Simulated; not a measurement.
## Offsets and T(E) for CdSe/CdS

Is the second crystal in CdSe/CdS a barrier for electrons, for holes, or both? The lead is CdSe wurtzite(0001) and the layer set into it CdS wurtzite(0001), on a common net of side 4.295 Å (-2.2 % and +2.3 % against typed lattice constants near PBE's). Layer spacings come from each crystal relaxed along the normal on that net, and the joins take bond lengths estimated from both crystals. The first steps treat the bulk crystals alone. LDA has lattice constants of its own, so the true strain differs. A measured valence offset exists (0.42 eV, CdSe higher) and is compared at the end.

Main program and level: unnamed code; LDA DFT, plane waves, PAW files, in the first sound run; inputs show where later runs differ.

### 1. The structure

It takes space group P6_3mc (No. 186, hexagonal). Conventional cell: a = 4.295 Å, b = 4.295 Å, c = 7.279 Å, α = 90.00°, β = 90.00°, γ = 120.00°. Nearest to Cd lie 4 Se at 2.64 to 2.74 Å. Se has 4 Cd at 2.64 to 2.74 Å nearest. Farther neighbours and most contacts between anions are not listed.

### 2. Relaxing along the normal, strain -0.0216, crystal CdSe wurtzite(0001)

The crystal is held to the common net and relaxed along the normal.

input.yaml

```yaml
crystal:
  lattice:
    - [4.295, 0.0, 0.0]
    - [-2.1475, 3.7195791093, 0.0]
    - [0.0, 0.0, 7.2786116173]
  atoms:
    - { symbol: Cd, position: [0.3333333333, 0.6666666667, 0.0] }
    - { symbol: Se, position: [0.3333333333, 0.6666666667, 0.377] }
    - { symbol: Cd, position: [0.6666666667, 0.3333333333, 0.5] }
    - { symbol: Se, position: [0.6666666667, 0.3333333333, 0.877] }
kpoints:
  mp_grid: { grid: [6, 6, 4] }
scf:
  occupations: { method: fixed }
  max_iter: 120
hamiltonian:
  xc: lda
output: {}
relax:
  f_tol: 0.01
  max_steps: 40
  cell: { fix: [a, b, angles] }
```

Started as:

```sh
dft run input.yaml --threads 4 --pin off --max-ram 16384MiB --backend cpu --events-out ev --progress --plain --runs-dir out
```

Numbers of over 12 decimals in the logs are rounded to 6 here.

What it wrote:

```text
Engine: dft, aarch64-unknown-linux-gnu
Pseudopotentials: kind: paw
Pseudopotential: Cd, paw, valence charge 20, recommended cutoff 420 eV (normal), Cd.paw
Pseudopotential: Se, paw, valence charge 16, recommended cutoff 420 eV (normal), Se.paw
Functional definition: SPW92
  exchange = slater_x
  correlation = pw_c
Crystal: 4 atoms, lattice volume = 116.280 Å³
Basis set: ecut = 420 eV, 2287 PW (Γ)
Bands: 44, of which v1, the nominal top of the filled ones, is band 36 counted from 1 (35 counted from 0)
Symmetry: 12 space group operations
Space group: P63mc (ITA 186), of the structure as read, at distance tolerance 4.9e-5 Å
k-points: 21 of 144 (time reversal used)
Non-local potential: Cd, projectors of the file, l = 0: 3, l = 1: 2, l = 2: 2, l = 3: 1
Non-local potential: Se, projectors of the file, l = 0: 2, l = 1: 2, l = 2: 3, l = 3: 1
PAW form: soft (Blöchl's): semilocal exchange-correlation on the pseudo side does not see the compensation charge
PAW frozen core: Cd, regenerated for the run's functional, and the local potential with it (the file was generated under x = pbe(κ = 0.804, μ = 0.219515), c = pbe(β = 0.066725))
PAW frozen core: Se, regenerated for the run's functional, and the local potential with it (the file was generated under x = pbe(κ = 0.804, μ = 0.219515), c = pbe(β = 0.066725))
PAW one-centre angular grid: Cd, 590 points (default); XC on 64 Gauss nodes
PAW one-centre angular grid: Se, 590 points (default); XC on 64 Gauss nodes
Initial density: superposition of atomic densities (neutral atoms: chi_scale 0, normalization atom), corrected by the library's trained network
Initial wavefunctions: pseudopotential atomic-orbital guess
Functional: x = slater, c = lda
SCF iter   1: F=—  HF=-27004.360891 eV  |F-HF|=—  |Δ(HF+E_count)|=         —  Δρ=7.06e-3  dr2=4.60e-2  ethr=1.77e-3  ⟨swp⟩=4.9  Hψ=2822  notcnv=0  defer=122
preconditioner: auto → Resta (q_TF=auto, 2.519 Å⁻¹)  ε∞=4.1  [insulator: Δε(μ)=0.251 eV  Ē_g=11.792 eV  n_scr=34 (ndim 8)  ℏωp=20.7 eV  f_vac=0.213  ε∞_Penn≈4.1]
SCF iter   2: F=—  HF=-27004.348224 eV  |F-HF|=—  |Δ(HF+E_count)|=   1.27e-2  Δρ=2.87e-3  dr2=8.08e-3  ethr=6.39e-5  ⟨swp⟩=2.0  Hψ=1471  notcnv=0  defer=125
SCF iter   3: F=—  HF=-27004.346513 eV  |F-HF|=—  |Δ(HF+E_count)|=   1.71e-3  Δρ=1.01e-3  dr2=1.04e-3  ethr=1.12e-5  ⟨swp⟩=2.0  Hψ=985  notcnv=0  defer=104
automatic band count: iteration 3 solves 43 bands in place of 44: the levels show a gap, and the empty bands left out lie too high to hold charge; the band table lists the bands solved (type scf.n_extra_bands for more)
SCF iter   4: F=—  HF=-27004.346446 eV  |F-HF|=—  |Δ(HF+E_count)|=   6.76e-5  Δρ=1.74e-4  dr2=4.13e-5  ethr=1.45e-6  ⟨swp⟩=2.0  Hψ=997  notcnv=0  defer=104
SCF iter   5: F=—  HF=-27004.346498 eV  |F-HF|=—  |Δ(HF+E_count)|=   5.26e-5  Δρ=3.67e-5  dr2=2.49e-6  ethr=5.74e-8  ⟨swp⟩=2.0  Hψ=912  notcnv=0  defer=43
SCF iter   6: F=—  HF=-27004.346500 eV  |F-HF|=—  |Δ(HF+E_count)|=   1.88e-6  Δρ=1.40e-5  dr2=2.82e-7  ethr=3.46e-9  ⟨swp⟩=2.4  Hψ=1432  notcnv=0  defer=43
SCF iter   7: F=-27004.346500 eV  HF=-27004.346500 eV  |F-HF|=2.28e-9  |Δ(HF+E_count)|=   5.40e-8  Δρ=4.93e-6  dr2=3.06e-8  ethr=1.39e-10  ⟨swp⟩=4.0  Hψ=3142  notcnv=0
SCF 1 converged in 7 iterations: F = -27004.346500 eV  dr2 = 3.06e-8
  greatest PAW one-centre occupation: 1.000 electrons in one spin orbital (limit 2), on the Cd atom at site 2 (counted from 0), in its partial waves of l = 0
relax step   1: F+E_penalty+E_count = -27004.34650032 eV  Δ(F+E_penalty+E_count) = +0.000e0 eV  max|allowed force component| = 1.842e-1 eV/Å  Δτ_max = 0.0000 Å  P = -3.256 GPa  Ω = 116.280 Å³  fix = [a, b, alpha, beta, gamma]  reactions: a -2.319, b -2.319 GPa  (7 SCF iters, dr2 threshold 1.00e-7 eV, accepted)
Crystal: 4 atoms, lattice volume = 110.603 Å³
Basis set: ecut = 420 eV, 2177 PW (Γ)
Initial density: handed on by an earlier stage of this run
Initial wavefunctions: those handed on with the density
iter 1 solved again at ethr=7.79e-6 eV; its pass at ethr=3.10e-3 eV (dr2=5.61e-3 eV) is discarded
SCF iter   1: F=—  HF=-27004.456067 eV  |F-HF|=—  |Δ(HF+E_count)|=         —  Δρ=2.24e-3  dr2=5.89e-3  ethr=7.79e-6  ⟨swp⟩=2.2  Hψ=4569  notcnv=0  defer=63
automatic band count: iteration 1 solves 41 bands in place of 44: the levels show a gap, and the empty bands left out lie too high to hold charge; the band table lists the bands solved (type scf.n_extra_bands for more)
preconditioner: auto → Resta (q_TF=auto, 2.540 Å⁻¹)  ε∞=4.7  [insulator: Δε(μ)=0.424 eV  Ē_g=11.038 eV  n_scr=34 (ndim 8)  ℏωp=21.2 eV  f_vac=0.184  ε∞_Penn≈4.7]
SCF iter   2: F=—  HF=-27004.454365 eV  |F-HF|=—  |Δ(HF+E_count)|=   1.70e-3  Δρ=1.23e-3  dr2=1.82e-3  ethr=7.79e-6  ⟨swp⟩=2.7  Hψ=1175  notcnv=0  defer=63
SCF iter   3: F=—  HF=-27004.453780 eV  |F-HF|=—  |Δ(HF+E_count)|=   5.86e-4  Δρ=2.31e-4  dr2=7.90e-5  ethr=2.53e-6  ⟨swp⟩=2.1  Hψ=1262  notcnv=0  defer=63
SCF iter   4: F=—  HF=-27004.453784 eV  |F-HF|=—  |Δ(HF+E_count)|=   4.56e-6  Δρ=1.05e-4  dr2=1.52e-5  ethr=1.10e-7  ⟨swp⟩=2.0  Hψ=1566  notcnv=0  defer=27
SCF iter   5: F=—  HF=-27004.453781 eV  |F-HF|=—  |Δ(HF+E_count)|=   3.43e-6  Δρ=4.05e-5  dr2=2.46e-6  ethr=2.11e-8  ⟨swp⟩=2.0  Hψ=1456  notcnv=0  defer=33
SCF iter   6: F=-27004.453781 eV  HF=-27004.453782 eV  |F-HF|=1.05e-7  |Δ(HF+E_count)|=   8.48e-7  Δρ=1.62e-5  dr2=3.86e-7  ethr=5.56e-10  ⟨swp⟩=4.7  Hψ=3383  notcnv=0
SCF 2 converged in 6 iterations: F = -27004.453781 eV  dr2 = 3.86e-7
relax step   2: F+E_penalty+E_count = -27004.45378148 eV  Δ(F+E_penalty+E_count) = -1.073e-1 eV  max|allowed force component| = 8.381e-2 eV/Å  Δτ_max = 0.0041 Å  P = -1.060 GPa  Ω = 110.603 Å³  energy of the carried Pulay correction = +8.467e-4 eV  fix = [a, b, alpha, beta, gamma]  reactions: a -1.445, b -1.445 GPa  (6 SCF iters, dr2 threshold 4.00e-7 eV, accepted)
Crystal: 4 atoms, lattice volume = 109.797 Å³
Basis set: ecut = 420 eV, 2165 PW (Γ)
iter 1 solved again at ethr=2.07e-6 eV; its pass at ethr=3.10e-3 eV (dr2=1.49e-3 eV) is discarded
SCF iter   1: F=—  HF=-27004.457735 eV  |F-HF|=—  |Δ(HF+E_count)|=         —  Δρ=1.49e-3  dr2=1.49e-3  ethr=2.07e-6  ⟨swp⟩=2.4  Hψ=4106  notcnv=0  defer=62
automatic band count: iteration 1 solves 41 bands in place of 44: the levels show a gap, and the empty bands left out lie too high to hold charge; the band table lists the bands solved (type scf.n_extra_bands for more)
preconditioner: auto → Resta (q_TF=auto, 2.543 Å⁻¹)  ε∞=4.7  [insulator: Δε(μ)=0.457 eV  Ē_g=11.055 eV  n_scr=34 (ndim 8)  ℏωp=21.3 eV  f_vac=0.184  ε∞_Penn≈4.7]
SCF iter   2: F=—  HF=-27004.457208 eV  |F-HF|=—  |Δ(HF+E_count)|=   5.27e-4  Δρ=6.80e-4  dr2=2.94e-4  ethr=2.07e-6  ⟨swp⟩=3.0  Hψ=1380  notcnv=0  defer=62
SCF iter   3: F=—  HF=-27004.457132 eV  |F-HF|=—  |Δ(HF+E_count)|=   7.65e-5  Δρ=9.94e-5  dr2=1.26e-5  ethr=4.08e-7  ⟨swp⟩=2.0  Hψ=1391  notcnv=0  defer=59
SCF iter   4: F=—  HF=-27004.457134 eV  |F-HF|=—  |Δ(HF+E_count)|=   2.84e-6  Δρ=4.08e-5  dr2=1.62e-6  ethr=1.75e-8  ⟨swp⟩=2.0  Hψ=1501  notcnv=0  defer=59
SCF iter   5: F=-27004.457134 eV  HF=-27004.457134 eV  |F-HF|=1.71e-9  |Δ(HF+E_count)|=   2.83e-7  Δρ=1.25e-5  dr2=2.23e-7  ethr=5.56e-10  ⟨swp⟩=5.0  Hψ=3881  notcnv=0
SCF 3 converged in 5 iterations: F = -27004.457134 eV  dr2 = 2.23e-7
relax step   3: F+E_penalty+E_count = -27004.45713419 eV  Δ(F+E_penalty+E_count) = -3.353e-3 eV  max|allowed force component| = 5.142e-3 eV/Å  Δτ_max = 0.0145 Å  P = -0.683 GPa  Ω = 109.797 Å³  energy of the carried Pulay correction = +9.702e-4 eV  fix = [a, b, alpha, beta, gamma]  reactions: a -1.009, b -1.009 GPa  (5 SCF iters, dr2 threshold 4.00e-7 eV, accepted)
Initial wavefunctions: pseudopotential atomic-orbital guess (no wavefunctions were taken with the density)
iter 1 solved again at ethr=1.00e-7 eV; its pass at ethr=3.10e-3 eV (dr2=7.20e-5 eV) is discarded
SCF iter   1: F=—  HF=-27004.456176 eV  |F-HF|=—  |Δ(HF+E_count)|=         —  Δρ=9.24e-5  dr2=1.68e-6  ethr=1.00e-7  ⟨swp⟩=3.0  Hψ=4983  notcnv=0  defer=125
preconditioner: auto → Resta (q_TF=auto, 2.543 Å⁻¹)  ε∞=4.1  [insulator: Δε(μ)=0.453 eV  Ē_g=12.116 eV  n_scr=34 (ndim 8)  ℏωp=21.3 eV  f_vac=0.185  ε∞_Penn≈4.1]
SCF iter   2: F=—  HF=-27004.456156 eV  |F-HF|=—  |Δ(HF+E_count)|=   2.02e-5  Δρ=4.44e-5  dr2=4.36e-7  ethr=2.33e-9  ⟨swp⟩=2.0  Hψ=1552  notcnv=0  defer=112
SCF iter   3: F=—  HF=-27004.456156 eV  |F-HF|=—  |Δ(HF+E_count)|=   1.16e-7  Δρ=1.30e-5  dr2=5.64e-8  ethr=6.06e-10  ⟨swp⟩=1.0  Hψ=863  notcnv=0  defer=112
SCF iter   4: F=—  HF=-27004.456156 eV  |F-HF|=—  |Δ(HF+E_count)|=   1.21e-8  Δρ=1.65e-6  dr2=5.20e-9  ethr=7.83e-11  ⟨swp⟩=2.2  Hψ=1370  notcnv=0  defer=112
SCF iter   5: F=—  HF=-27004.456156 eV  |F-HF|=—  |Δ(HF+E_count)|=   1.78e-9  Δρ=9.83e-7  dr2=1.24e-9  ethr=7.23e-12  ⟨swp⟩=2.0  Hψ=1451  notcnv=0  defer=112
SCF iter   6: F=—  HF=-27004.456156 eV  |F-HF|=—  |Δ(HF+E_count)|=  3.02e-10  Δρ=2.58e-7  dr2=6.72e-11  ethr=1.73e-12  ⟨swp⟩=2.0  Hψ=1451  notcnv=0  defer=112
SCF iter   7: F=-27004.456156 eV  HF=-27004.456156 eV  |F-HF|=3.64e-12  |Δ(HF+E_count)|=  2.18e-11  Δρ=4.85e-8  dr2=2.18e-12  ethr=1.00e-12  ⟨swp⟩=4.0  Hψ=2806  notcnv=0
SCF 4 converged in 7 iterations: F = -27004.456156 eV  dr2 = 2.18e-12
relax step   4: F+E_penalty+E_count = -27004.45615622 eV  Δ(F+E_penalty+E_count) = +9.780e-4 eV  max|allowed force component| = 5.013e-3 eV/Å  Δτ_max = 0.0000 Å  P = -0.684 GPa  Ω = 109.797 Å³  fix = [a, b, alpha, beta, gamma]  reactions: a -1.008, b -1.008 GPa  stress off target by 3.53e-2 GPa on what of the cell is left free  SCF on the basis re-selected at this cell (its energy is not comparable with the rows above)  (7 SCF iters)
basis re-selected at this cell: Δ(F+E_penalty+E_count) = +9.780e-4 eV, ΔP = -0.001 GPa vs the last step (what re-selecting the basis moved, of the pressure what is left beyond the Pulay correction that the steps carried, after the strain that the cell walked since its last selection, with what the two solves' SCF thresholds leave and, on support functions, any second-order correction that the steps lacked; it is no measure of the basis error at this ecutwfc). The dense FFT grid was sized anew with the basis: this SCF ran on 30×30×48 points, the steps before it on 30×30×50, so part of this shift can come from that change (see relax.cell in the input reference). [rest of the remark cut]
SCF converged after 7 iterations
Free energy (F): -27004.456156 eV
Harris-Foulkes:  -27004.456156 eV  (|F-HF|=3.64e-12)
Internal energy: -27004.456156 eV  (E = F + TS)
E sigma→0 (E₀):  -27004.456156 eV
Fermi energy:    7.508813 eV
--- Per-component energies (eV) ---
  E_band       = -1784.909477
  E_kinetic    = 1249.795442
  E_local      = -12691.130148  (includes V_loc(G=0)·N_el)
  E_nonlocal   = -1096.733613
  E_hartree    = 6024.437957
  E_xc         = -558.414456
  E_vxc        = -640.051223  (∫ρ·V_xc dr)
  E_paw        = -11548.773128  (= ΣΔE_a)
  E_vpaw       = -655.664528  (= ΣTr[D̂ρ^β])
  E_aug_tail   = -0.001180  (compensation charges beyond the density's cutoff)
  E_ewald      = -8389.604893
  E_core_change = 5.967862  (= ΣΔE_core)
  E_smearing   = -0.000000  (= −TS)
  E_closure    = -0.000000  (closes the sum)
  Σ components = -27004.456156   (vs F -27004.456156, Δ=0.00e0)
--- Forces (eV/Å), atoms counted from 1 ---
  atom   1  Cd     0.00000000     0.00000000    -0.00501249
  atom   2  Se     0.00000000     0.00000000     0.00501348
  atom   3  Cd     0.00000000    -0.00000000    -0.00501249
  atom   4  Se    -0.00000000    -0.00000000     0.00501348
  max |Σ_I F_I| component: 1.98e-6 eV/Å
--- Stress (GPa, compression-positive) ---
       -1.008496       0.000000      -0.000000
        0.000000      -1.008496       0.000000
       -0.000000       0.000000      -0.035263
  P = ⅓ Tr σ = -0.6841 GPa (-6.841 kbar)
--- Relaxed structure (3 steps of the walk, 3 accepted, 1 SCFs on fresh bases) ---
  F+E_penalty+E_count = -27004.45615622 eV   max|allowed force component| = 5.013e-3 eV/Å   (the final SCF, on the basis selected at the relaxed cell)
  cell:  # Å, volume = 109.7974 Å³
    - [4.295000, 0, 0.0]
    - [-2.147500, 3.719579, 0.0]
    - [0.0, 0.0, 6.872822]
  atoms:
    - { symbol: Cd, position: [0.333333, 0.666667, -0.00143149] }
    - { symbol: Se, position: [0.333333, 0.666667, 0.378431] }
    - { symbol: Cd, position: [0.666667, 0.333333, 0.498569] }
    - { symbol: Se, position: [0.666667, 0.333333, 0.878431] }
```

Wall time 8.7 s (4 threads of Arm Neoverse V1, shared host); peak memory 0.42 GiB.

Relaxation path:

```csv
step,energy less that of the first step (eV),largest force component (eV/Å),pressure (GPa),volume (Å³)
1,0.0000,0.1842,-3.26,116.28
2,-0.1073,0.0838,-1.06,110.60
3,-0.1106,0.0051,-0.68,109.80
4*,-0.1097,0.0050,-0.68,109.80
```

Relaxation steps marked * repeat the geometry before them on a plane-wave basis chosen anew for their cell, so energy and pressure can jump there.

Forces are held to the 12 operations that the run works with; a distortion that breaks them can't arise in this run.

| conventional cell, symmetrised | before | after | change |
| --- | --- | --- | --- |
| a (Å) | 4.295 | 4.295 | +0.0 % |
| b (Å) | 4.295 | 4.295 | +0.0 % |
| c (Å) | 7.279 | 6.873 | -5.6 % |
| volume (Å³/atom) | 29.07 | 27.45 | -5.6 % |

Final coordinates:

```cif
data_structure
_symmetry_space_group_name_H-M 'P 1'
_symmetry_Int_Tables_number 1
_cell_length_a 4.2950
_cell_length_b 4.2950
_cell_length_c 6.8728
_cell_angle_alpha 90.000
_cell_angle_beta 90.000
_cell_angle_gamma 120.000
_cell_volume 109.80
loop_
_atom_site_label
_atom_site_type_symbol
_atom_site_fract_x
_atom_site_fract_y
_atom_site_fract_z
_atom_site_occupancy
Cd1 Cd 0.33333 0.66667 0.99857 1
Se2 Se 0.33333 0.66667 0.37843 1
Cd3 Cd 0.66667 0.33333 0.49857 1
Se4 Se 0.66667 0.33333 0.87843 1
```

Numbers from this step:

```
free energy  : -27004.4562 eV
Fermi energy : 7.509 eV
pressure     : -0.6841 GPa
```

The relaxation ends with a largest force component of 0.0050 eV/Å.

### 3. Band edges, strain -0.0216, crystal CdSe wurtzite(0001)

The band edges of this cell are searched, off the mesh as well.

input.yaml

```yaml
crystal:
  lattice:
    - [4.295, 0.0, 0.0]
    - [-2.1475, 3.7195791093, 0.0]
    - [0.0, 0.0, 6.8728217684]
  atoms:
    - { symbol: Cd, position: [0.3333333333, 0.6666666667, -0.0014314934] }
    - { symbol: Se, position: [0.3333333333, 0.6666666667, 0.3784314934] }
    - { symbol: Cd, position: [0.6666666667, 0.3333333333, 0.4985685066] }
    - { symbol: Se, position: [0.6666666667, 0.3333333333, 0.8784314934] }
kpoints:
  mp_grid: { grid: [8, 8, 4] }
  band_path: { path: [VBM, CBM], npoints: 24 }
scf:
  occupations: { method: fixed }
  max_iter: 120
hamiltonian:
  xc: lda
output:
  eigenvalues: true
checkpoint:
  write: CdSe.run
  compress: false
  write_wavefunctions: false
```

What it wrote:

```text
[...]
Crystal: 4 atoms, lattice volume = 109.797 Å³
Basis set: ecut = 420 eV, 2165 PW (Γ)
Bands: 44, of which v1, the nominal top of the filled ones, is band 36 counted from 1 (35 counted from 0)
Symmetry: 12 space group operations
[...]
k-points: 30 of 256 (time reversal used)
[...]
SCF iter   1: F=—  HF=-27004.473862 eV  |F-HF|=—  |Δ(HF+E_count)|=         —  Δρ=7.14e-3  dr2=4.20e-2  ethr=1.77e-3  ⟨swp⟩=4.9  Hψ=4030  notcnv=0  defer=178
[...]
SCF iter   7: F=-27004.460830 eV  HF=-27004.460830 eV  |F-HF|=2.27e-8  |Δ(HF+E_count)|=   3.42e-7  Δρ=4.23e-6  dr2=3.21e-8  ethr=1.39e-10  ⟨swp⟩=7.9  Hψ=5630  notcnv=0
SCF 1 converged in 7 iterations: F = -27004.460830 eV  dr2 = 3.21e-8
[...]
NSCF: frozen V_eff on 28 k-points
[...]
SCF converged after 7 iterations
Free energy (F): -27004.460830 eV
[...]
Internal energy: -27004.460830 eV  (E = F + TS)
E sigma→0 (E₀):  -27004.460830 eV
Fermi energy:    7.507506 eV
[...]
--- Band table (eV; the first three rows and the last of 30) ---
  k-point 0: bands = [... 32 lower, 6.6528, 7.4913, 7.4913, 7.5075, 7.9612, 9.3900, 13.1698, 13.1698, ... 4 higher]
  k-point 1: bands = [... 32 lower, 6.7663, 6.7663, 7.3580, 7.3580, 9.0990, 9.5101, 13.1759, 13.2589, ... 4 higher]
  k-point 2: bands = [... 32 lower, 7.0524, 7.0524, 7.0524, 7.0524, 9.6773, 9.6773, 13.2588, 13.2588, ... 4 higher]
  k-point 29: bands = [... 32 lower, 5.0368, 5.0368, 6.3736, 6.3736, 11.1471, 11.1471, 13.0547, 13.0547, ... 4 higher]
```

The job ended after 11 s (4 threads; peak memory 0.42 GiB; 38 s of CPU time).

Numbers from this step:

```yaml
free_energy: -27004.4608 eV
fermi_energy: 7.508 eV
gap_on_the_k_mesh: 0.4537 eV
gap_on_path: 0.4537 eV, by band count; negative where bands overlap
edge_places_on_path: 0, 0 1/A along the path
```

Levels at VBM (eV): -7.99, -7.99, -7.99, -7.92, -7.92, -7.64, -7.64, -7.56, -7.56, -7.26, -4.56, -0.85, -0.85, -0.02, -0.02, 0.00, 0.45, 1.88, 5.66, 5.66, 6.21, 6.90, 6.90, 7.67.

The searched edges give 0.454 eV, as on the mesh.

(Part 1 of 4 ends here.)

[Logs are printed without paths, hosts, clocks, repeated set-up lines and the standing remarks that a program may print on its own settings, such as how far it seeks lower states.]

[Hosts, paths, dates, database ids (printed as entryN), source tags and the programs' standing remarks are cut or masked in the printed files.]
